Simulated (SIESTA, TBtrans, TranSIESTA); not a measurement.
# Transport through 13 atomic layers of Si(001), Si-terminated, between Fe(100) leads, part 2 of 4

How much does the conductance of 13 atomic layers of Si(001), Si-terminated, between Fe(100) leads change when one lead's moments are turned? The current runs along the third cell vector; the first and last atoms are layers of the leads.

SIESTA 5.4.2, TranSIESTA 5.4.2 and TBtrans 5.4.2; LDA, numerical atomic orbitals (SZP), PseudoDojo norm-conserving files converted to PSML; Green functions with half-infinite leads (the session's first sound run).

So far. Step 2 (Bulk run of the lead): SIESTA lists orbital radii in bohr. The longest on the lead's atoms, 6.52 bohr, is 3.45 Å, so two such orbitals overlap up to 6.90 Å; the nearest atoms of layers two apart are 10.11 Å apart. The projectors of the pseudopotentials let the Hamiltonian reach a little farther than the overlap.

### 3. The junction at zero bias, case parallel

This step: LDA, numerical atomic orbitals (SZP), PseudoDojo norm-conserving files converted to PSML; open system by non-equilibrium Green functions (TranSIESTA 5.4.2).

Now the junction itself. A periodic cycle gives a start, then the density is found from Green functions with open boundaries, summed on a complex contour that starts below the deepest valence shell.

The input, DEV.fdf:

```
SystemLabel DEV
NumberOfAtoms 47
NumberOfSpecies 2
%block ChemicalSpeciesLabel
  1 26 Fe
  2 14 Si
%endblock ChemicalSpeciesLabel
LatticeConstant 1.0 Ang
%block LatticeVectors
  4.002224 0.000000 0.000000
  0.000000 4.002224 0.000000
  0.000000 0.000000 41.567281
%endblock LatticeVectors
AtomicCoordinatesFormat Ang
%block AtomicCoordinatesAndAtomicSpecies
  0.000000 0.000000 0.707500 1
  2.001112 2.001112 0.707500 1
  2.001112 0.000000 2.122500 1
  0.000000 2.001112 2.122500 1
  0.000000 0.000000 3.537500 1
  2.001112 2.001112 3.537500 1
  2.001112 0.000000 4.952500 1
  0.000000 2.001112 4.952500 1
  0.000000 0.000000 6.367500 1
  2.001112 2.001112 6.367500 1
  2.001112 0.000000 7.782500 1
  0.000000 2.001112 7.782500 1
  0.000000 0.000000 9.197500 1
  2.001112 2.001112 9.197500 1
  2.001112 0.000000 10.612500 1
  0.000000 2.001112 10.612500 1
  0.000000 0.000000 12.127640 2
  2.001112 0.000000 13.452390 2
  2.001112 2.001112 14.777140 2
  0.000000 2.001112 16.101890 2
  0.000000 0.000000 17.426640 2
  2.001112 0.000000 18.751390 2
  2.001112 2.001112 20.076140 2
  0.000000 2.001112 21.400890 2
  0.000000 0.000000 22.725640 2
  2.001112 0.000000 24.050390 2
  2.001112 2.001112 25.375140 2
  0.000000 2.001112 26.699890 2
  0.000000 0.000000 28.024640 2
  2.001112 0.000000 29.539781 1
  0.000000 2.001112 29.539781 1
  0.000000 0.000000 30.954781 1
  2.001112 2.001112 30.954781 1
  2.001112 0.000000 32.369781 1
  0.000000 2.001112 32.369781 1
  0.000000 0.000000 33.784781 1
  2.001112 2.001112 33.784781 1
  2.001112 0.000000 35.199781 1
  0.000000 2.001112 35.199781 1
  0.000000 0.000000 36.614781 1
  2.001112 2.001112 36.614781 1
  2.001112 0.000000 38.029781 1
  0.000000 2.001112 38.029781 1
  0.000000 0.000000 39.444781 1
  2.001112 2.001112 39.444781 1
  2.001112 0.000000 40.859781 1
  0.000000 2.001112 40.859781 1
%endblock AtomicCoordinatesAndAtomicSpecies
%block DM.InitSpin
  1 2.50
  2 2.50
  3 2.50
  4 2.50
  5 2.50
  6 2.50
  7 2.50
  8 2.50
  9 2.50
  10 2.50
  11 2.50
  12 2.50
  13 2.50
  14 2.50
  15 2.50
  16 2.50
  30 2.50
  31 2.50
  32 2.50
  33 2.50
  34 2.50
  35 2.50
  36 2.50
  37 2.50
  38 2.50
  39 2.50
  40 2.50
  41 2.50
  42 2.50
  43 2.50
  44 2.50
  45 2.50
  46 2.50
  47 2.50
%endblock DM.InitSpin
XC.Functional LDA
XC.Authors PW92
PAO.BasisSize SZP
PAO.EnergyShift 0.01 Ry
PAO.SplitNorm 0.15
Mesh.Cutoff 300 Ry
ElectronicTemperature 300 K
Spin polarized
MaxSCFIterations 200
SCF.MustConverge true
SCF.DM.Tolerance 0.002
SCF.H.Tolerance 0.03 eV
TS.SCF.DM.Tolerance 0.0001
TS.SCF.H.Tolerance 2.205e-04 Ry
SCF.Mixer.Method Pulay
SCF.Mixer.Weight 0.05
SCF.Mixer.History 10
WriteMullikenPop 1
%block kgrid.MonkhorstPack
  6 0 0 0.0
  0 6 0 0.0
  0 0 2 0.0
%endblock kgrid.MonkhorstPack
%block TS.Elecs
  Left
  Right
%endblock TS.Elecs
%block TS.Elec.Left
  HS ELEC.TSHS
  DM-init bulk
  chemical-potential Left
  semi-inf-direction -A3
  electrode-position 1
  bulk true
  Eta 0.0001 eV
  Out-of-core true
  tbt.Out-of-core false
%endblock TS.Elec.Left
%block TS.Elec.Right
  HS ELEC.TSHS
  DM-init bulk
  chemical-potential Right
  semi-inf-direction +A3
  electrode-position end -1
  bulk true
  Eta 0.0001 eV
  Out-of-core true
  tbt.Out-of-core false
%endblock TS.Elec.Right
%block TS.ChemPots
  Left
  Right
%endblock TS.ChemPots
%block TS.ChemPot.Left
  mu V/2
  contour.eq
    begin
      C-Left
      T-Left
    end
%endblock TS.ChemPot.Left
%block TS.Contour.C-Left
  part circle
  from -110.0 eV + V/2 to -10 kT + V/2
  points 40
  method g-legendre
%endblock TS.Contour.C-Left
%block TS.Contour.T-Left
  part tail
  from prev to inf
  points 10
  method g-fermi
%endblock TS.Contour.T-Left
%block TS.ChemPot.Right
  mu -V/2
  contour.eq
    begin
      C-Right
      T-Right
    end
%endblock TS.ChemPot.Right
%block TS.Contour.C-Right
  part circle
  from -110.0 eV - V/2 to -10 kT - V/2
  points 40
  method g-legendre
%endblock TS.Contour.C-Right
%block TS.Contour.T-Right
  part tail
  from prev to inf
  points 10
  method g-fermi
%endblock TS.Contour.T-Right
TS.Elecs.Neglect.Principal true
TS.Contours.Eq.Pole 2.5 eV
%block TS.Contours.nEq
  neq
%endblock TS.Contours.nEq
%block TS.Contour.nEq.neq
  part line
  from -|V|/2 - 5 kT to |V|/2 + 5 kT
  delta 0.02 eV
  method mid-rule
%endblock TS.Contour.nEq.neq
Diag.ParallelOverK true
SaveElectrostaticPotential true
DM.UseSaveDM true
SolutionMethod transiesta
TS.Voltage 0 eV
TS.SCF.dQ.Converge false
TS.Contours.nEq.Eta 0.005 eV
```

On the command line:

```
$ OMP_NUM_THREADS=1 mpirun -n 4 siesta DEV.fdf > parallel.scf0.out
```

What it wrote:

```text
[set-up: chosen lines alone; mixer, timer, moment and ruler lines and repeats of a warning are left out throughout]
                           *  WELCOME TO SIESTA  *
reinit: Reading from file DEV.fdf
reinit: System Label: DEV
Semicore shell(s) with  8 electrons included in the valence for Fe
# WARNING: This information might be incomplete!
siesta: System type = bulk
initatomlists: Number of atoms, orbitals, and projectors:     47   559   846
redata: Spin configuration                          = collinear
redata: Mesh Cutoff                                 =   300.0000 Ry
redata: Max. number of SCF Iter                     =      200
Total number of electrons:   596.000000
siesta: k-grid: Number of k-points = 46
Electrode: Left has very few k-points in the semi-infinite direction, at least 20 is recommended.
ts: Voltage                                         =    0.0000 Volts
ts: Electronic temperature                          =  300.000000 K
ts: Solution method                                 =    BTD
ts:           >> Electrodes <<
ts: >> Left
ts:   Semi-infinite direction for electrode         = negative wrt. E3
ts:   Chemical shift                                =    0.000000 eV
ts:   Electronic temperature                        =  300.000000 K
ts:   Bulk H, S in electrode region                 =    T
ts: >> Right
ts:   Semi-infinite direction for electrode         = positive wrt. E3
ts:   Chemical shift                                =    0.000000 eV
ts:   Electronic temperature                        =  300.000000 K
ts:   Bulk H, S in electrode region                 =    T
ts:            >> Residual contour <<
ts:    Number of poles                              =   16
ts:          >> Equilibrium contour <<
 Left principal cell is perfect!
 Right principal cell is perfect!
Attempting to read DM, EDM from TSDE file... Failed...
Attempting to read DM from file... Failed...
transiesta: Initialization run using siesta
InitMesh: MESH = 48 x 48 x 450 = 1036800
InitMesh: Mesh cutoff (required, used) =   300.000   323.910 Ry
[...]
iscf     Eharris(eV)        E_KS(eV)     FreeEng(eV)     dDmax    Ef(eV) dHmax(eV)
   scf:    1  -114085.362968  -116279.419654  -116279.527278  0.908558 -2.633751402.872523
   scf:    2   292793.146445    12817.307042    12817.236924  0.751288  3.348514**********
   scf:    3  -117861.406792  -115305.551057  -115305.657669  0.805895 -3.219192234.275083
   scf:    4  -116837.475685  -117151.227581  -117151.306162  0.184356 -2.648823 96.609994
   scf:    5  -117245.870193  -117280.227215  -117280.316073  0.143612 -2.665224 50.719875
   scf:    6  -117262.553766  -117283.022879  -117283.112727  0.042383 -2.675280 45.525555
   scf:    7  -117293.509124  -117299.653051  -117299.736746  0.097867 -3.062269 13.424582
   scf:    8  -117300.267024  -117303.074255  -117303.161194  0.041696 -3.113057 12.539713
   scf:    9  -117257.914044  -117289.509263  -117289.605033  0.065100 -3.293916 55.529402
   scf:   10  -117325.428419  -117313.726173  -117313.817958  0.061324 -4.175386 25.006915
   scf:   11  -117316.209135  -117315.582401  -117315.675765  0.022539 -4.465259 21.290883
   scf:   12  -117317.138196  -117316.655273  -117316.750867  0.022237 -4.516743 17.394945
[... 38 further cycles ...]
ts-scf:   14  -150239.116110  -150239.136496  -150239.136496  0.000404 -4.601453  0.039842
ts-q:         D        E1        C1        E2        C2         dQ    Qup-Qdn
ts-q:   211.014   191.067     0.983   191.067     0.939  0.229E-02  0.720E+02
ts-scf:   15  -150239.082713  -150239.109626  -150239.109626  0.000565 -4.601453  0.029298
ts-q:   211.014   191.067     0.983   191.067     0.938  0.202E-02  0.720E+02
ts-scf:   16  -150239.057960  -150239.083803  -150239.083803  0.000625 -4.601453  0.020795
ts-q:   211.014   191.067     0.983   191.067     0.938  0.185E-02  0.719E+02
ts-scf:   17  -150239.068015  -150239.075917  -150239.075917  0.000293 -4.601453  0.018234
ts-q:   211.014   191.067     0.983   191.067     0.938  0.181E-02  0.719E+02
ts-scf:   18  -150239.040850  -150239.058378  -150239.058378  0.000740 -4.601453  0.013360
ts-q:   211.014   191.067     0.983   191.067     0.938  0.190E-02  0.719E+02
ts-scf:   19  -150239.065796  -150239.062068  -150239.062068  0.000929 -4.601453  0.013864
ts-q:   211.014   191.067     0.983   191.067     0.939  0.193E-02  0.719E+02
ts-scf:   20  -150239.075111  -150239.068588  -150239.068588  0.000128 -4.601453  0.012788
ts-q:   211.012   191.067     0.983   191.067     0.939  0.117E-02  0.719E+02
ts-scf:   21  -150239.096043  -150239.082343  -150239.082343  0.001074 -4.601453  0.008851
ts-q:   211.013   191.067     0.984   191.067     0.939  0.179E-02  0.719E+02
ts-scf:   22  -150239.093540  -150239.087907  -150239.087907  0.000290 -4.601453  0.009976
ts-q:   211.013   191.067     0.984   191.067     0.939  0.169E-02  0.718E+02
ts-scf:   23  -150239.095839  -150239.091872  -150239.091872  0.000675 -4.601453  0.005363
ts-q:   211.013   191.067     0.984   191.067     0.939  0.163E-02  0.718E+02
ts-scf:   24  -150239.076937  -150239.084405  -150239.084405  0.000476 -4.601453  0.005443
ts-q:   211.012   191.067     0.984   191.067     0.939  0.149E-02  0.718E+02
ts-scf:   25  -150239.082169  -150239.083294  -150239.083294  0.000078 -4.601453  0.002581
SCF Convergence by DM+H criterion
max |DM_out - DM_in|         :     0.0000779064
max |H_out - H_in|      (eV) :     0.0025805846
     Q(TS) - Q(dev)          :     0.0014936554
SCF cycle converged after 25 iterations
[...]
siesta: E_KS(eV) =          -117319.8472
[...]
Max    2.353693    constrained
[...]
Max    2.353693    constrained
[...]
[... cut ...]
[...]
transiesta: Charge distribution, target =    596.00000
Total charge                  [Q]  :    333.91064    262.09085    596.00149
Device                        [D]  :    116.14103     94.87136
Left                          [E1] :   108.18047     82.88613
Left                 / device [C1] :     0.48843      0.49525
Right                         [E2] :   108.18047     82.88613
Right                / device [C2] :     0.46111      0.47770
Other                         [O]  :      0.45914      0.47427
Excess charge                [dQ]  :  1.49366E-03
[...]
siesta: Final energy (eV):
siesta:  Band Struct. =  -20157.374279
siesta:       Kinetic =   54085.560164
siesta:       Hartree =  802655.950189
siesta:         Edftu =       0.000000
siesta:       Eso     =       0.000000
siesta:    Ext. field =       0.000000
siesta:         Exch. =  -15495.566294
siesta:         Corr. =   -1336.440137
siesta:     Bulk bias =       0.000000
siesta:   Exch.-corr. =  -16832.006431
siesta:  Ion-electron =-1662537.092410
siesta:       Ion-ion =  705307.741302
siesta:       Ekinion =       0.000000
siesta: D3 dispersion =       0.000000
siesta:         Total = -117319.847187
ts:         E-dN  =       0.000000
ts:     Band Stru =   -6249.827147
ts:       Kinetic =   16287.092187
ts:      Ion-elec =-1657657.860541
ts:         Total = -150239.083294
siesta:         Fermi =      -4.601453
[...]
WARNING: BASIS_ENTHALPY and BASIS_HARRIS_ENTHALPY files are deprecated. They will be removed in future releases.
[...]
Job completed
Job completed
```

Elapsed: 23 min, on 4 MPI ranks of Arm Neoverse V1, shared host; peak memory 1.6 GiB.

Numbers from this step:

```
orbitals                         : 559
excess charge of the open region : 0.00149 e
```

Mulliken moment by element, in μB:

| element | atoms | mean | spread (r.m.s.) | least | largest |
| --- | --- | --- | --- | --- | --- |
| Fe | 34 | 2.12 | 0.07 | 1.94 | 2.33 |
| Si | 13 | -0.02 | 0.06 | -0.16 | 0.02 |

The atoms farthest from the mean of their element:

| atom | x, y, z (Å) | Mulliken moment (μB) |
| --- | --- | --- |
| Fe30 | 2.00, 0.00, 29.54 | 2.33 |
| Fe16 | 0.00, 2.00, 10.61 | 2.32 |
| Fe14 | 2.00, 2.00, 9.20 | 1.94 |
| Fe33 | 2.00, 2.00, 30.95 | 1.95 |
| Si29 | 0.00, 0.00, 28.02 | -0.16 |
| Si17 | 0.00, 0.00, 12.13 | -0.16 |
| Fe31 | 0.00, 2.00, 29.54 | 2.20 |
| Fe15 | 2.00, 0.00, 10.61 | 2.20 |

The open region is not held to a fixed charge; it ends 0.0015 electron over neutrality, which is small. The largest force on an atom between the electrode layers and over 3 Å from them is 2.4 eV/Å, so this geometry lies well off its minimum at this level.

[end of part 2 of 4]

[Logs are printed without paths, hosts, clocks, repeated set-up lines and the standing remarks that a program may print on its own settings, such as how far it seeks lower states.]

[Hosts, paths, dates, database ids (printed as entryN), source tags and the programs' standing remarks are cut or masked in the printed files.]

[The hand estimate by Mott's formula is printed only where it lies within 25 % of the full integral.]
